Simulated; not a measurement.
**Cr2SBr2O (model structure): optical spectrum from first principles**

Aim: the dielectric function of Cr2SBr2O (model structure), and the optical constants that follow from it. The cell was made here by substitution or stacking, whether or not such a phase is known. It was built so: 1 of the 2 O atoms of the cell replaced by S in the Pmmn structure of CrBrO.

Calculated with an electronic-structure code; DFT, PBE, plane-wave PAW, default files, scalar-relativistic, independent-particle optical response without local fields.

## 1. Starting point

It takes space group Pmm2 (No. 25, orthorhombic). The conventional cell has a = 3.407 Å, b = 4.072 Å, c = 8.811 Å, α = 90.00°, β = 90.00°, γ = 90.00°. Br has 2 Cr at 2.57 Å nearest. Nearest to Br lie 2 Cr at 2.57 Å. Nearest to Cr lie 2 S at 2.09 Å and 2 O at 2.12 Å and 2 Br at 2.57 Å. Nearest to Cr lie 2 O at 2.09 Å and 2 S at 2.12 Å and 2 Br at 2.57 Å. Nearest to S lie 4 Cr at 2.09 to 2.12 Å. O has 4 Cr at 2.09 to 2.12 Å nearest. 1 of the 2 O atoms of the cell replaced by S in the Pmmn structure of CrBrO. Farther neighbours and most contacts between anions are not listed.

## 2. Relaxation

The structure was built or cut out here, so it is relaxed before any spectrum is computed.

This step: DFT, PBE, plane-wave PAW, default files, scalar-relativistic, relaxation.

input.yaml

```yaml
crystal:
  lattice:
    - [3.406528, 0.0, 0.0]
    - [0.0, 4.071602, 0.0]
    - [0.0, 0.0, 8.81144]
  atoms:
    - { symbol: Br, position: [0.5, 0.0, 0.68] }
    - { symbol: Br, position: [0.0, 0.5, 0.32] }
    - { symbol: Cr, position: [0.0, 0.0, 0.898], spin: 3.0 }
    - { symbol: Cr, position: [0.5, 0.5, 0.102], spin: 3.0 }
    - { symbol: S, position: [0.5, 0.0, 0.035] }
    - { symbol: O, position: [0.0, 0.5, 0.965] }
magnetization:
  spin_polarized: true
kpoints:
  mp_grid: { grid: [7, 6, 3] }
scf:
  occupations: { method: fermi_dirac, width: 0.05 }
hamiltonian:
  xc: pbe
  pseudopotentials: { kind: paw }
output:
  forces: true
  stress: true
relax:
  f_tol: 0.02
  max_steps: 50
  cell: {}
```

Run with:

```bash
> dft run input.yaml --threads 2 --pin off --max-ram 5120MiB --backend cpu --events-out ev --progress --plain --runs-dir out
```

Numbers of over 12 decimals in the logs are rounded to 6 here.

Log:

```text
Engine: dft, aarch64-unknown-linux-gnu
Pseudopotentials: kind: paw
Pseudopotential: Br, paw, valence charge 7, recommended cutoff 420 eV (normal), Br.paw
Pseudopotential: Cr, paw, valence charge 14, recommended cutoff 420 eV (normal), Cr.paw
Pseudopotential: S, paw, valence charge 6, recommended cutoff 420 eV (normal), S.paw
Pseudopotential: O, paw, valence charge 6, recommended cutoff 420 eV (normal), O.paw
Functional definition: PBE
  parameter kappa = 0.804
  parameter beta = 0.066725
  exchange = pbe_x(kappa = kappa, mu = beta*pi^2/3)
  correlation = pbe_c(beta = beta)
Crystal: 6 atoms, lattice volume = 122.215 Å³
Basis set: ecut = 420 eV, 2383 PW (Γ), exchange–correlation on 48×60×120 points (8 copies of the dense FFT grid, shifted against one another)
Bands: 36, of which v1, the nominal top of the filled ones, is band 27 counted from 1 (26 counted from 0)
Symmetry: 4 space group operations
Space group: Pmm2 (ITA 25), of the structure as read, at distance tolerance 5.0e-5 Å
Magnetic group: BNS 25.57 (UNI 155), of the structure as read, at distance tolerance 5.0e-5 Å
k-points: 32 of 126 (time reversal used)
Non-local potential: Br, projectors of the file, l = 0: 2, l = 1: 2, l = 2: 2
Non-local potential: Cr, projectors of the file, l = 0: 3, l = 1: 2, l = 2: 3, l = 3: 1
Non-local potential: S, projectors of the file, l = 0: 2, l = 1: 2, l = 2: 2
Non-local potential: O, projectors of the file, l = 0: 2, l = 1: 2, l = 2: 1
PAW form: soft (Blöchl's): semilocal exchange-correlation on the pseudo side does not see the compensation charge
PAW one-centre angular grid: Br, 110 points (default); XC on 64 Gauss nodes
PAW one-centre angular grid: Cr, 590 points (default); XC on 64 Gauss nodes
PAW one-centre angular grid: S, 110 points (default); XC on 64 Gauss nodes
PAW one-centre angular grid: O, 110 points (default); XC on 64 Gauss nodes
Initial density: superposition of atomic densities (chi_scale 0.1, normalization cell, long waves kept (reshape's long-wave potential 0.86 eV rms))
Starting moments: Σ|m| = 6 μB on 2 of 6 sites
Initial wavefunctions: pseudopotential atomic-orbital guess
Functional: x = pbe(κ = 0.804, μ = 0.219515), c = pbe(β = 0.066725)
SCF iter   1: F=—  HF=-13798.101898 eV  |F-HF|=—  |Δ(HF+E_count)|=         —  Δρ=4.86e-2 (↑4.86e-2 ↓3.91e-2)  dr2=4.73e1  dr2_m=2.38e-1  M=5.219 μB ∫|m|=5.863 μB  β_m=0.30  ethr=3.10e-3  ⟨swp⟩=9.8  Hψ=11787  notcnv=0
Mixer restart at iter 1: flushing history
preconditioner: auto → Kerker (q_TF=auto, 2.381 Å⁻¹)  [metal: Δε(μ)=0.008 eV  Ē_g=8.815 eV  σ=0.050 eV  W_gap=0.04  n_scr=26 (ndim 8)  ℏωp=20.7 eV  f_vac=0.103  D(μ)=3.42/eV (n_scr^D=22)]
spin=Collinear: Kerker preconditioning applied to the charge; magnetization (m = ρ↑ − ρ↓) channel mixes plain (no charge-response kernel on spin).
SCF iter   2: F=—  HF=-13795.845555 eV  |F-HF|=—  |Δ(HF+E_count)|=    2.26e0  Δρ=2.66e-2 (↑2.66e-2 ↓2.40e-2)  dr2=1.81e1  dr2_m=1.38e-1  M=5.543 μB ∫|m|=5.859 μB  β_m=0.45  ethr=3.10e-3  ⟨swp⟩=3.4  Hψ=4720  notcnv=0  defer=64
SCF iter   3: F=—  HF=-13793.864360 eV  |F-HF|=—  |Δ(HF+E_count)|=    1.98e0  Δρ=1.39e-2 (↑1.39e-2 ↓1.02e-2)  dr2=4.19e0  dr2_m=6.64e-2  M=5.848 μB ∫|m|=6.078 μB  β_m=0.50  ethr=3.10e-3  ⟨swp⟩=3.1  Hψ=4489  notcnv=0  defer=70
SCF iter   4: F=—  HF=-13793.378836 eV  |F-HF|=—  |Δ(HF+E_count)|=   4.86e-1  Δρ=6.57e-3 (↑6.48e-3 ↓6.57e-3)  dr2=9.76e-1  dr2_m=1.22e-2  M=5.936 μB ∫|m|=6.156 μB  β_m=0.69  ethr=3.10e-3  ⟨swp⟩=2.6  Hψ=3523  notcnv=0  defer=74
SCF iter   5: F=—  HF=-13793.215981 eV  |F-HF|=—  |Δ(HF+E_count)|=   1.63e-1  Δρ=3.91e-3 (↑3.91e-3 ↓3.22e-3)  dr2=1.92e-1  dr2_m=2.42e-3  M=5.977 μB ∫|m|=6.215 μB  β_m=0.83  ethr=1.81e-3  ⟨swp⟩=2.7  Hψ=3544  notcnv=0  defer=74
SCF iter   6: F=—  HF=-13793.207221 eV  |F-HF|=—  |Δ(HF+E_count)|=         —  Δρ=4.38e-3 (↑4.38e-3 ↓2.28e-3)  dr2=8.61e-2  dr2_m=2.59e-3  M=5.990 μB ∫|m|=6.251 μB  β_m=0.83  ethr=3.55e-4  ⟨swp⟩=2.6  Hψ=4285  notcnv=0  defer=66
Mixer restart at iter 6: flushing history
SCF iter   7: F=—  HF=-13793.215506 eV  |F-HF|=—  |Δ(HF+E_count)|=   8.29e-3  Δρ=4.20e-3 (↑4.20e-3 ↓1.61e-3)  dr2=4.53e-2  dr2_m=3.11e-3  M=5.988 μB ∫|m|=6.241 μB  β_m=0.67  ethr=1.59e-4  ⟨swp⟩=2.1  Hψ=4365  notcnv=0  defer=66
SCF iter   8: F=—  HF=-13793.210398 eV  |F-HF|=—  |Δ(HF+E_count)|=   5.11e-3  Δρ=9.48e-4 (↑9.48e-4 ↓8.05e-4)  dr2=2.34e-2  dr2_m=5.39e-5  M=5.989 μB ∫|m|=6.246 μB  β_m=0.84  ethr=8.38e-5  ⟨swp⟩=2.0  Hψ=4453  notcnv=0  defer=66
SCF iter   9: F=—  HF=-13793.213949 eV  |F-HF|=—  |Δ(HF+E_count)|=   3.55e-3  Δρ=1.11e-3 (↑1.11e-3 ↓4.39e-4)  dr2=7.50e-3  dr2_m=1.95e-4  M=5.991 μB ∫|m|=6.251 μB  β_m=0.73  ethr=4.34e-5  ⟨swp⟩=2.0  Hψ=3640  notcnv=0  defer=66
SCF iter  10: F=—  HF=-13793.213494 eV  |F-HF|=—  |Δ(HF+E_count)|=   4.55e-4  Δρ=3.72e-4 (↑3.72e-4 ↓3.08e-4)  dr2=1.28e-3  dr2_m=6.52e-6  M=5.991 μB ∫|m|=6.248 μB  β_m=0.76  ethr=1.39e-5  ⟨swp⟩=2.2  Hψ=3868  notcnv=0  defer=66
SCF iter  11: F=—  HF=-13793.213263 eV  |F-HF|=—  |Δ(HF+E_count)|=   2.31e-4  Δρ=3.79e-4 (↑3.79e-4 ↓1.58e-4)  dr2=3.27e-4  dr2_m=1.93e-5  M=5.992 μB ∫|m|=6.250 μB  β_m=0.72  ethr=2.37e-6  ⟨swp⟩=2.0  Hψ=3687  notcnv=0  defer=66
SCF iter  12: F=—  HF=-13793.213288 eV  |F-HF|=—  |Δ(HF+E_count)|=   2.52e-5  Δρ=1.34e-4 (↑1.34e-4 ↓8.25e-5)  dr2=8.03e-5  dr2_m=1.31e-6  M=5.992 μB ∫|m|=6.250 μB  β_m=0.78  ethr=6.05e-7  ⟨swp⟩=2.3  Hψ=3375  notcnv=0  defer=66
SCF iter  13: F=—  HF=-13793.213320 eV  |F-HF|=—  |Δ(HF+E_count)|=   3.17e-5  Δρ=3.59e-5 (↑3.21e-5 ↓3.59e-5)  dr2=9.28e-6  dr2_m=1.51e-7  M=5.992 μB ∫|m|=6.249 μB  β_m=0.89  ethr=1.49e-7  ⟨swp⟩=2.1  Hψ=3326  notcnv=0  defer=66
SCF iter  14: F=—  HF=-13799.097660 eV  |F-HF|=—  |Δ(HF+E_count)|=         —  Δρ=1.55e-1 (↑1.55e-1 ↓1.47e-1)  dr2=8.86e-2  dr2_m=2.56e1  M=0.223 μB ∫|m|=5.406 μB  β_m=1.00  ethr=1.72e-8  ⟨swp⟩=2.0  Hψ=3265  notcnv=0  defer=66
Mixer restart at iter 14: flushing history
SCF iter  15: F=—  HF=-13793.256294 eV  |F-HF|=—  |Δ(HF+E_count)|=    5.84e0  Δρ=2.63e-2 (↑7.98e-3 ↓2.63e-2)  dr2=4.04e-1  dr2_m=3.19e-1  M=0.013 μB ∫|m|=5.874 μB  β_m=0.89  ethr=9.26e-5  ⟨swp⟩=4.3  Hψ=6416  notcnv=0  defer=67
SCF iter  16: F=—  HF=-13793.201658 eV  |F-HF|=—  |Δ(HF+E_count)|=   5.46e-2  Δρ=1.24e-2 (↑7.77e-3 ↓1.24e-2)  dr2=3.94e-1  dr2_m=8.28e-3  M=0.027 μB ∫|m|=5.831 μB  β_m=0.74  ethr=9.26e-5  ⟨swp⟩=3.5  Hψ=5797  notcnv=0  defer=120
SCF iter  17: F=—  HF=-13793.140429 eV  |F-HF|=—  |Δ(HF+E_count)|=   6.12e-2  Δρ=4.47e-3 (↑1.93e-3 ↓4.47e-3)  dr2=1.05e-2  dr2_m=1.01e-2  M=0.006 μB ∫|m|=5.907 μB  β_m=0.80  ethr=9.26e-5  ⟨swp⟩=3.8  Hψ=5377  notcnv=0  defer=111
[...]
iter 1 solved again at ethr=1.12e-6 eV; its pass at ethr=3.10e-3 eV (dr2=6.03e-4 eV) is discarded
SCF iter   1: F=—  HF=-13794.364373 eV  |F-HF|=—  |Δ(HF+E_count)|=         —  Δρ=1.51e-4 (↑1.51e-4 ↓9.48e-5)  dr2=4.94e-6  dr2_m=1.69e-6  M=6.000 μB ∫|m|=6.452 μB  β_m=0.65  ethr=1.12e-6  ⟨swp⟩=3.5  Hψ=16669  notcnv=0
preconditioner: auto → Resta (q_TF=auto, 2.333 Å⁻¹)  ε∞=6.2  [insulator: Δε(μ)=0.345 eV  Ē_g=8.550 eV  σ=0.050 eV  W_gap=0.94  n_scr=30 (ndim 8)  ℏωp=19.5 eV  f_vac=0.207  D(μ)=0.07/eV (n_scr^D=0)  ε∞_Penn≈6.2]
spin=Collinear: Resta preconditioning applied to the charge; magnetization (m = ρ↑ − ρ↓) channel mixes plain (no charge-response kernel on spin).
SCF iter   2: F=—  HF=-13794.367410 eV  |F-HF|=—  |Δ(HF+E_count)|=   3.04e-3  Δρ=5.74e-5 (↑5.74e-5 ↓3.82e-5)  dr2=3.29e-6  dr2_m=2.21e-7  M=6.000 μB ∫|m|=6.451 μB  β_m=0.52  ethr=9.16e-9  ⟨swp⟩=3.3  Hψ=5333  notcnv=0
SCF iter   3: F=—  HF=-13801.143142 eV  |F-HF|=—  |Δ(HF+E_count)|=         —  Δρ=1.55e-1 (↑1.55e-1 ↓1.47e-1)  dr2=9.41e-2  dr2_m=2.89e1  M=0.005 μB ∫|m|=5.972 μB  β_m=1.00  ethr=6.09e-9  ⟨swp⟩=2.0  Hψ=3498  notcnv=0
Mixer restart at iter 3: flushing history
SCF iter   4: F=—  HF=-13794.406176 eV  |F-HF|=—  |Δ(HF+E_count)|=         —  Δρ=2.05e-2 (↑6.44e-3 ↓2.05e-2)  dr2=2.49e-1  dr2_m=2.14e-1  M=0.001 μB ∫|m|=6.269 μB  β_m=0.52  ethr=9.26e-5  ⟨swp⟩=4.2  Hψ=6737  notcnv=0  defer=8
SCF iter   5: F=—  HF=-13794.292176 eV  |F-HF|=—  |Δ(HF+E_count)|=   1.14e-1  Δρ=4.46e-3 (↑4.27e-3 ↓4.46e-3)  dr2=2.80e-3  dr2_m=2.30e-2  M=0.001 μB ∫|m|=6.239 μB  β_m=0.57  ethr=9.26e-5  ⟨swp⟩=3.0  Hψ=5390  notcnv=0  defer=127
SCF iter   6: F=—  HF=-13794.294775 eV  |F-HF|=—  |Δ(HF+E_count)|=   2.60e-3  Δρ=2.36e-3 (↑1.64e-3 ↓2.36e-3)  dr2=1.32e-3  dr2_m=4.86e-3  M=0.001 μB ∫|m|=6.257 μB  β_m=0.70  ethr=5.19e-6  ⟨swp⟩=2.7  Hψ=4668  notcnv=0  defer=126
SCF iter   7: F=—  HF=-13794.295000 eV  |F-HF|=—  |Δ(HF+E_count)|=         —  Δρ=2.07e-4 (↑2.07e-4 ↓1.73e-4)  dr2=1.87e-4  dr2_m=1.06e-5  M=0.001 μB ∫|m|=6.266 μB  ethr=2.45e-6  ⟨swp⟩=2.0  Hψ=4224  notcnv=0  defer=127
Mixer restart at iter 7: flushing history
SCF iter   8: F=—  HF=-13794.367795 eV  |F-HF|=—  |Δ(HF+E_count)|=         —  Δρ=3.16e-5 (↑3.16e-5 ↓2.10e-5)  dr2=7.00e-7  dr2_m=6.88e-8  M=6.000 μB ∫|m|=6.451 μB  β_m=0.70  ethr=6.09e-9  ⟨swp⟩=3.9  Hψ=4794  notcnv=0
SCF iter   9: F=—  HF=-13794.367943 eV  |F-HF|=—  |Δ(HF+E_count)|=   1.48e-4  Δρ=1.20e-5 (↑1.20e-5 ↓9.78e-6)  dr2=3.01e-7  dr2_m=6.44e-9  M=6.000 μB ∫|m|=6.451 μB  β_m=0.63  ethr=1.30e-9  ⟨swp⟩=2.0  Hψ=4030  notcnv=0
SCF iter  10: F=—  HF=-13794.367953 eV  |F-HF|=—  |Δ(HF+E_count)|=   9.62e-6  Δρ=5.76e-6 (↑5.76e-6 ↓3.99e-6)  dr2=2.98e-8  dr2_m=2.28e-9  M=6.000 μB ∫|m|=6.451 μB  β_m=0.82  ethr=5.57e-10  ⟨swp⟩=2.0  Hψ=3471  notcnv=0
SCF iter  11: F=—  HF=-13794.367958 eV  |F-HF|=—  |Δ(HF+E_count)|=   5.69e-6  Δρ=7.59e-7 (↑7.53e-7 ↓7.59e-7)  dr2=5.45e-9  dr2_m=9.42e-11  M=6.000 μB ∫|m|=6.451 μB  β_m=0.91  ethr=5.51e-11  ⟨swp⟩=2.2  Hψ=3553  notcnv=0
SCF iter  12: F=—  HF=-13794.368005 eV  |F-HF|=—  |Δ(HF+E_count)|=   4.66e-5  Δρ=8.64e-7 (↑8.64e-7 ↓7.06e-7)  dr2=2.50e-9  dr2_m=3.36e-10  M=6.000 μB ∫|m|=6.451 μB  β_m=0.95  ethr=1.01e-11  ⟨swp⟩=4.1  Hψ=5570  notcnv=0
SCF iter  13: F=—  HF=-13794.368005 eV  |F-HF|=—  |Δ(HF+E_count)|=   3.61e-8  Δρ=3.71e-7 (↑3.71e-7 ↓2.58e-7)  dr2=6.74e-10  dr2_m=4.30e-11  M=6.000 μB ∫|m|=6.451 μB  β_m=0.98  ethr=4.64e-12  ⟨swp⟩=2.2  Hψ=3474  notcnv=0
SCF iter  14: F=—  HF=-13794.368005 eV  |F-HF|=—  |Δ(HF+E_count)|=   3.93e-9  Δρ=2.79e-7 (↑2.79e-7 ↓1.38e-7)  dr2=2.74e-10  dr2_m=1.47e-11  M=6.000 μB ∫|m|=6.451 μB  β_m=0.89  ethr=1.25e-12  ⟨swp⟩=2.0  Hψ=3714  notcnv=0
SCF iter  15: F=—  HF=-13794.368005 eV  |F-HF|=—  |Δ(HF+E_count)|=  4.47e-10  Δρ=9.80e-8 (↑9.80e-8 ↓7.16e-8)  dr2=6.32e-11  dr2_m=2.34e-12  M=6.000 μB ∫|m|=6.451 μB  β_m=0.89  ethr=1.00e-12  ⟨swp⟩=2.3  Hψ=3532  notcnv=0
SCF iter  16: F=-13794.368005 eV  HF=-13794.368005 eV  |F-HF|=0.00e0  |Δ(HF+E_count)|=  1.71e-10  Δρ=7.60e-8 (↑7.60e-8 ↓4.23e-8)  dr2=2.71e-11  dr2_m=5.98e-13  M=6.000 μB ∫|m|=6.451 μB  ethr=1.00e-12  ⟨swp⟩=3.0  Hψ=7936  notcnv=0
SCF 13 converged in 16 iterations: F = -13794.368005 eV  dr2 = 2.71e-11
relax step  13: F+E_penalty+E_count = -13794.36800502 eV  Δ(F+E_penalty+E_count) = -3.467e-3 eV  max|allowed force component| = 1.371e-3 eV/Å  Δτ_max = 0.0000 Å  P = +0.012 GPa  Ω = 138.271 Å³  stress off target by 4.55e-2 GPa  SCF on the basis re-selected at this cell (its energy is not comparable with the rows above)  (16 SCF iters)
basis re-selected at this cell: Δ(F+E_penalty+E_count) = -3.467e-3 eV, ΔP = +0.004 GPa vs the last step (what re-selecting the basis moved, of the pressure what is left beyond the Pulay correction that the steps carried, after the strain that the cell walked since its last selection, with what the two solves' SCF thresholds leave and, on support functions, any second-order correction that the steps lacked; it is no measure of the basis error at this ecutwfc). The dense FFT grid was sized anew with the basis: this SCF ran on 24×30×64 points, the steps before it on 24×30×60, so part of this shift can come from that change (see relax.cell in the input reference). [rest of the remark cut]
SCF converged after 16 iterations
Magnetization: 6.0000 μB (30.0000 up, 24.0000 down)
Absolute magnetization: 6.4491 μB (∫|ρ↑−ρ↓|, with the PAW one-centre terms)
Spin contamination: 0.0958 ħ² per cell (⟨S²⟩ above its minimum at these occupations)
Per-site moments (μB) at R_I (Å): [(0.022000, 1.033270), (-0.010086, 1.035204), (2.721658, 0.948889), (2.437864, 0.869022), (-0.066467, 0.929222), (-0.048751, 0.869022)]
Free energy (F): -13794.368005 eV
Harris-Foulkes:  -13794.368005 eV  (|F-HF|=0.00e0)
Internal energy: -13794.367028 eV  (E = F + TS)
E sigma→0 (E₀):  -13794.367517 eV
Entropy (-TS):   -0.000977 eV (-0.163 meV/atom)
Fermi energy:    4.944772 eV
--- Per-component energies (eV) ---
  E_band       = -743.362843
  E_kinetic    = 1227.442020
  E_local      = -8842.037154  (includes V_loc(G=0)·N_el)
  E_nonlocal   = 380.370533
  E_hartree    = 3888.107045
  E_xc         = -975.619150
  E_vxc        = -740.021696  (∫ρ·V_xc dr)
  E_paw        = -7644.752649  (= ΣΔE_a)
  E_vpaw       = -545.333483  (= ΣTr[D̂ρ^β])
  E_aug_tail   = 0.003066  (compensation charges beyond the density's cutoff)
  E_ewald      = -1827.880737
  E_smearing   = -0.000977  (= −TS)
  E_closure    = -0.000000  (closes the sum)
  Σ components = -13794.368005   (vs F -13794.368005, Δ=0.00e0)
--- Forces (eV/Å), atoms counted from 1 ---
  atom   1  Br    -0.00000000     0.00000000    -0.00096829
  atom   2  Br     0.00000000    -0.00000000     0.00055826
  atom   3  Cr    -0.00000000     0.00000000     0.00032160
  atom   4  Cr     0.00000000    -0.00000000     0.00015170
  atom   5  S      0.00000000    -0.00000000     0.00130643
  atom   6  O      0.00000000     0.00000000    -0.00137177
  max |Σ_I F_I| component: 2.08e-6 eV/Å
--- Stress (GPa, compression-positive) ---
       -0.007357      -0.000000       0.000000
       -0.000000      -0.002735      -0.000000
        0.000000      -0.000000       0.045518
  P = ⅓ Tr σ = 0.0118 GPa (0.118 kbar)
--- Relaxed structure (11 steps of the walk, 11 accepted, 2 SCFs on fresh bases) ---
  F+E_penalty+E_count = -13794.36800502 eV   max|allowed force component| = 1.371e-3 eV/Å   (the final SCF, on the basis selected at the relaxed cell)
  cell:  # Å, volume = 138.2706 Å³
    - [3.401860, -1.8505920464150428e-17, -5.7801073643000384e-18]
    - [-2.2118926594372876e-17, 4.470061, 0]
    - [-1.495102028637015e-17, 0, 9.092847]
  atoms:
    - { symbol: Br, position: [0.500000, 0, 0.691426] }
    - { symbol: Br, position: [3.182289664482819e-18, 0.5, 0.297837] }
    - { symbol: Cr, position: [6.237917709275452e-19, 0, 0.893656] }
    - { symbol: Cr, position: [0.500000, 0.5, 0.094906] }
    - { symbol: S, position: [0.500000, 0, 0.063973] }
    - { symbol: O, position: [9.76083754441753e-19, 0.5, 0.958202] }
```

The job ended after 3.5 min (2 threads of Arm Neoverse V2, shared host; peak memory 0.63 GiB).

The steps of the relaxation:

| step | energy less that of the first step (eV) | largest force component (eV/Å) | pressure (GPa) | volume (Å³) |
| --- | --- | --- | --- | --- |
| 1 | 0.0000 | 4.0906 | 10.51 | 122.21 |
| 2 | -0.9643 | 1.3262 | 3.42 | 129.37 |
| 3 | -1.1077 | 0.4368 | 0.56 | 134.38 |
| 4 | -1.1225 | 0.1658 | -0.41 | 136.21 |
| 5 | -1.1265 | 0.1313 | -0.08 | 135.07 |
| 6 | -1.1283 | 0.0203 | 0.06 | 134.56 |
| 7 | -1.1284 | 0.0073 | -0.01 | 134.44 |
| 8* | -1.1519 | 0.0084 | 0.27 | 134.44 |
| 9 | -1.1525 | 0.0123 | 0.05 | 135.87 |
| 10 | -1.1521 | 0.0055 | -0.01 | 136.99 |
| 11 | -1.1518 | 0.0039 | 0.00 | 137.59 |
| 12 | -1.1512 | 0.0018 | 0.01 | 138.27 |
| 13* | -1.1547 | 0.0014 | 0.01 | 138.27 |

Relaxation steps marked * repeat the geometry before them on a plane-wave basis chosen anew for their cell, so energy and pressure can jump there.

Forces are held to the 4 operations that the run works with; a distortion that breaks them can't arise in this run.

| conventional cell, symmetrised | before | after | change |
| --- | --- | --- | --- |
| a (Å) | 3.407 | 3.402 | -0.1 % |
| b (Å) | 4.072 | 4.470 | +9.8 % |
| c (Å) | 8.811 | 9.093 | +3.2 % |
| volume (Å³/atom) | 20.37 | 23.05 | +13.1 % |

The atoms that moved most (Å, as changes of fractional coordinates times the final cell):

| atom | dx | dy | dz | length |
| --- | --- | --- | --- | --- |
| S5 | 0.000 | 0.000 | 0.263 | 0.263 |
| Br2 | 0.000 | 0.000 | -0.202 | 0.202 |
| Br1 | 0.000 | 0.000 | 0.104 | 0.104 |
| Cr4 | 0.000 | 0.000 | -0.065 | 0.065 |
| O6 | 0.000 | 0.000 | -0.062 | 0.062 |
| Cr3 | 0.000 | 0.000 | -0.040 | 0.040 |

Final coordinates:

```cif
data_structure
_symmetry_space_group_name_H-M 'P 1'
_symmetry_Int_Tables_number 1
_cell_length_a 3.4019
_cell_length_b 4.4701
_cell_length_c 9.0928
_cell_angle_alpha 90.000
_cell_angle_beta 90.000
_cell_angle_gamma 90.000
_cell_volume 138.27
loop_
_atom_site_label
_atom_site_type_symbol
_atom_site_fract_x
_atom_site_fract_y
_atom_site_fract_z
_atom_site_occupancy
Br1 Br 0.50000 0.00000 0.69143 1
Br2 Br 0.00000 0.50000 0.29784 1
Cr3 Cr 0.00000 0.00000 0.89366 1
Cr4 Cr 0.50000 0.50000 0.09491 1
S5 S 0.50000 0.00000 0.06397 1
O6 O 0.00000 0.50000 0.95820 1
```

The relaxation ends with a largest force component of 0.0014 eV/Å and a pressure of 0.01 GPa.

(Part 1 of 3 ends here.)

[Logs are printed without paths, hosts, clocks, repeated set-up lines and the standing remarks that a program may print on its own settings, such as how far it seeks lower states.]

[Hosts, paths, dates, database ids (printed as entryN), source tags and the programs' standing remarks are cut or masked in the printed files.]
